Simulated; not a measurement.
# Electron–phonon scattering in Li2Re in the C11b ordering, part 3 of 5

Each step names its level of theory.

So far. Step 4 (Tight relaxation): The largest force is now 3.8e-4 eV/Å and the largest stress component 0.0053 GPa, small enough for phonons. Step 5 (Phonons by linear response: q 2×2×2, k 6×6×6): Among the solved wavevectors the lowest mode, translations apart, is 20.7 cm⁻¹, so these are real on this k mesh.

The structure was built from a prototype and need not be the compound's stable phase.

### Step 6. Resistivity: q 2×2×2, k 6×6×6, scattering 12×12×12

Level of this step: DFT PBE, scalar-relativistic, plane waves, PAW.

A first run on coarse meshes.

Contents of input.yaml:

```yaml
crystal:
  lattice:
    - [2.5505506501, 0.0, 1.2629e-06]
    - [0.0, 2.5505506501, 1.2629e-06]
    - [1.2752718415, 1.2752718415, 7.0355655402]
  atoms:
    - { symbol: Re, position: [0.0, 0.0, 0.0] }
    - { symbol: Li, position: [0.6547665215, 0.6547665215, 0.690466957] }
    - { symbol: Li, position: [0.3452334785, 0.3452334785, 0.309533043] }
kpoints:
  mp_grid: { grid: [6, 6, 6] }
hamiltonian:
  xc: pbe
scf:
  occupations: { method: methfessel_paxton, width: 0.2 }
output:
  eigenvalues: true
phonons:
  method: dfpt
  qmesh: [2, 2, 2]
  temperatures: { t_max: 1000, t_step: 50 }
  qpath:
    path:
      - [[0.0, 0.0, 0.0], [0.5, 0.5, 0.5], [0.5, 0.5, 0.75], [0.5, 0.0, 0.5], [0.0, 0.0, 0.0], [0.0, 0.0, 0.5], [0.48357218, 0.0, 0.74178609]]
      - [[0.51642782, 0.0, 0.25821391], [0.0, 0.0, 0.0]]
      - [[0.5, 0.5, 0.5], [0.51642782, 0.48357218, 0.5]]
      - [[0.48357218, 0.48357218, 0.98357218], [0.0, 0.0, 0.5]]
    npoints: 10
  electrical_resistivity:
    mesh: [12, 12, 12]
    temperatures: [20.0, 50.0, 77.0, 100.0, 150.0, 200.0, 300.0, 400.0, 600.0, 800.0]
  electron_occupations: "off"
```

Run with:

```sh
$ dft run input.yaml --threads 4 --pin off --max-ram 8192MiB --backend cpu --events-out ev --progress --plain --runs-dir out
```

Numbers of over 12 decimals in the logs are rounded to 6 here.

Log:

```text
[...]
Crystal: 3 atoms, lattice volume = 45.769 Å³
Basis set: ecut = 420 eV, 891 PW (Γ), exchange–correlation on 36×36×100 points (8 copies of the dense FFT grid, shifted against one another)
Bands: 15, of which v1, the nominal top of the filled ones, is band 11 counted from 1 (10 counted from 0)
Symmetry: 16 space group operations
k-points: 68 of 216 (irreducible under 4 space group operations)
[...]
SCF iter   1: F=—  HF=-11276.800378 eV  |F-HF|=—  |Δ(HF+E_count)|=         —  Δρ=1.15e-2  dr2=3.04e-1  ethr=1.77e-3  ⟨swp⟩=4.7  Hψ=4610  notcnv=0
[...]
SCF iter   9: F=-11276.749822 eV  HF=-11276.749822 eV  |F-HF|=1.82e-12  |Δ(HF+E_count)|=  4.55e-11  S|Δr|=    0.00e0  Δρ=5.66e-8  dr2=6.33e-13  ethr=1.00e-12  ⟨swp⟩=5.6  Hψ=3961  notcnv=0
SCF 1 converged in 9 iterations: F = -11276.749822 eV  dr2 = 6.33e-13
[...]
k-points: 30 of 216
SCF iter   1: F=—  HF=-11276.800403 eV  |F-HF|=—  |Δ(HF+E_count)|=         —  Δρ=1.15e-2  dr2=3.04e-1  ethr=1.77e-3  ⟨swp⟩=4.6  Hψ=2025  notcnv=0
[...]
SCF iter   9: F=-11276.749822 eV  HF=-11276.749822 eV  |F-HF|=0.00e0  |Δ(HF+E_count)|=  6.18e-11  S|Δr|=    0.00e0  Δρ=5.75e-8  dr2=6.64e-13  ethr=1.00e-12  ⟨swp⟩=2.9  Hψ=929  notcnv=0
SCF 2 converged in 9 iterations: F = -11276.749822 eV  dr2 = 6.64e-13
[...]
SCF converged after 9 iterations
[...]
Free energy (F): -11276.749822 eV
[...]
Internal energy: -11276.747710 eV  (E = F + TS)
E sigma→0 (E₀):  -11276.749294 eV
Entropy (-TS):   -0.002112 eV (-0.704 meV/atom)
Fermi energy:    8.693140 eV
[...]
--- Band table (eV; the first three rows and the last of 68) ---
  k-point 0: bands = [... 7 lower, 3.6573, 5.1758, 7.1820, 7.4997, 10.6977, 10.6977, 12.5965, 14.8845]
  k-point 1: bands = [... 7 lower, 3.6573, 5.2358, 6.7020, 7.9921, 10.6979, 10.6979, 12.5965, 14.6532]
  k-point 2: bands = [... 7 lower, 3.6573, 5.4149, 6.1738, 8.4991, 10.6983, 10.6983, 12.5965, 14.2246]
  k-point 67: bands = [... 7 lower, 6.1728, 6.1865, 9.4565, 12.6641, 13.4453, 14.4143, 15.2828, 16.0984]
[...]
ASR residual: 2.636e-5 → 0.000e0 eV/Å²; symmetrization residual: 3.796e-8 eV/Å²
[...]
ASR residual per site (eV/Å²): 2.64e-5 1.13e-5 1.13e-5
  Γ frequencies (cm⁻¹): 0.00 0.00 0.00 210.67 210.67 217.28 217.28 353.99 389.30
--- Phonons (arbitrary-q DFPT): 6 irreducible q on the 2×2×2 mesh ---
[...]
interpolated dispersion: 94 rows × 9 modes
[...]
--- Electrical resistivity: potentials and phonons of a 2×2×2 supercell ---
  scattering by harmonic phonons alone, with no dipole-dipole term; scattering by other electrons, impurities, surfaces and spin disorder is left out, and so is spin–orbit coupling
  the resistivity is that of a variational response, whose dependence on the energy is improved iteratively
  at the Fermi level of each mesh (of a tensor a third of its trace):
           mesh   spin    states/(eV spin)  plasma energy (eV)         λ      λ_tr    ħω_log (meV)
       12×12×12                     0.6721              5.7354    0.5375    0.5135          12.633
          6×6×6                     0.7708              6.7369    0.9213    0.8979           8.858
          3×3×3                     0.7958              8.1247    1.7787    2.2891           5.907
  resistivity on the deck's mesh, µΩ·cm:
     T (K)       trace/3  mesh converged            xx            yy            zz    lowest order   relaxation time
     20.00     8.7630e-2              no     6.9153e-2     6.9153e-2     1.2458e-1       1.6547e-1         1.1410e-1
     50.00      1.1854e0              no     8.9864e-1     8.9864e-1      1.7590e0        1.6103e0          1.3374e0
     77.00      2.7955e0              no      2.0911e0      2.0911e0      4.2043e0        3.5002e0          3.0781e0
    100.00      4.3160e0              no      3.2008e0      3.2008e0      6.5464e0        5.2286e0          4.7125e0
    150.00      7.8720e0              no      5.7417e0      5.7417e0      1.2133e1        9.1410e0          8.5296e0
    200.00      1.1552e1              no      8.3321e0      8.3321e0      1.7993e1        1.3105e1          1.2479e1
    300.00      1.8832e1              no      1.3447e1      1.3447e1      2.9601e1        2.0950e1          2.0288e1
    400.00      2.5937e1              no      1.8484e1      1.8484e1      4.0843e1        2.8703e1          2.7908e1
    600.00      3.9950e1              no      2.8597e1      2.8597e1      6.2655e1        4.4456e1          4.2918e1
    800.00      5.4089e1              no      3.8996e1      3.8996e1      8.4274e1        6.1142e1          5.8042e1
  mean free path at 20 K (of a tensor a third of its trace): 1768 nm by what each carries, 1360 by the Fermi surface alone
  Hall coefficient in a weak field at 20 K (a third of the trace): 2.249e-10 m³/C (how far it moves between the two finest meshes is not known); by each state's relaxation time: 2.761e-10 m³/C; by a constant relaxation time: 9.933e-11 m³/C
[...]
the resistivity times a path that all electrons share, by the Fermi surface of the deck's mesh alone (a third of the trace): 1.249e-15 Ω·m²
  not converged in the mesh (λ; λ_tr; the resistivity at 20 K by 103.05 %; the resistivity at 50 K by 45.01 %; the resistivity at 77 K by 37.72 %; the resistivity at 100 K by 35.54 %; the resistivity at 150 K by 33.79 %; the resistivity at 200 K by 33.49 %; the resistivity at 300 K by 33.63 %; the resistivity at 400 K by 34.48 %; the resistivity at 600 K by 36.68 %; the resistivity at 800 K by 38.49 %): between neigh [...]
  vibrations of 8 cells: unjudged by the run; compare a larger repeat
  the changes of the potential over all sites missed a rigid shift's by 0.00 % (the site terms' by 0.02 %)
  between the force constants' wavevectors the phonons are obtained by Fourier interpolation alone: phonons.electron_occupations is off
```

Run time: 80 s. Hardware: 4 threads of Arm Neoverse V2, shared host; peak memory 0.78 GiB.

Numbers from this step:

```
resistivity at 300 K                 : 18.83 μΩ cm, mean of the axes
coupling constant λ                  : 0.5375
density of states at the Fermi level : 0.6721 states/eV a spin and cell
log mean phonon energy ħω_log        : 12.63 meV
transport coupling constant λ_tr     : 0.5767, 0.5767, 0.3872 (xx, yy, zz)
Drude plasma energy                  : 6.51, 6.51, 3.733 eV (xx, yy, zz)
resistivity times mean free path     : 8.343, 8.343, 20.78 × 10⁻¹⁶ Ω m² (xx, yy, zz)
second-moment phonon energy ħω₂      : 20.65 meV, from the broadened α²F curve
```

The Eliashberg function α²F has structure finer than the step of the table below, so its rows give means over 2 meV, whole bins alone (the curve runs from 0.227 to 57.8 meV). Peaks (meV: height): α²F 10.6: 0.325, 13.8: 0.250, 17.4: 0.372, 42.4: 0.164, 47.4: 0.145, 52.8: 0.117; α²F tr 10.6: 0.204, 18.4: 0.418, 42.4: 0.176, 47.4: 0.164.

Table of Eliashberg function α²F by phonon energy; means over each step:

```csv
phonon energy (meV),α²F,α²F tr
2,0.00690,0.00425
4,0.0352,0.0324
6,0.0621,0.0673
8,0.0701,0.0722
10,0.197,0.142
12,0.195,0.164
14,0.216,0.200
16,0.228,0.235
18,0.271,0.356
20,0.0114,0.0209
22,0.00653,0.00527
24,0.0155,0.0128
26,0.0302,0.0224
28,0.0325,0.0253
30,0.0255,0.0219
32,0.0255,0.0234
34,0.0297,0.0282
36,0.0290,0.0267
38,0.0285,0.0264
40,0.0359,0.0354
42,0.119,0.126
44,0.0929,0.0999
46,0.0903,0.0950
48,0.0986,0.0921
50,0.0583,0.0527
52,0.0896,0.0658
54,0.0656,0.0620
56,0.0365,0.0395
```

Some states were left unconverged by the eigensolver. By its own test the run is not converged in the mesh. λ = 0.537 and 18.8 μΩ cm at 300 K. The run's own test puts 34 % between its two finest meshes on the component of the resistivity at 300 K that moves most, so it is not converged. By the run's own test λ moves by 71 % between its two finest scattering meshes.

[end of part 3 of 5]

[Logs are printed without paths, hosts, clocks, repeated set-up lines and the standing remarks that a program may print on its own settings, such as how far it seeks lower states.]

[Hosts, paths, dates, database ids (printed as entryN), source tags and the programs' standing remarks are cut or masked in the printed files.]
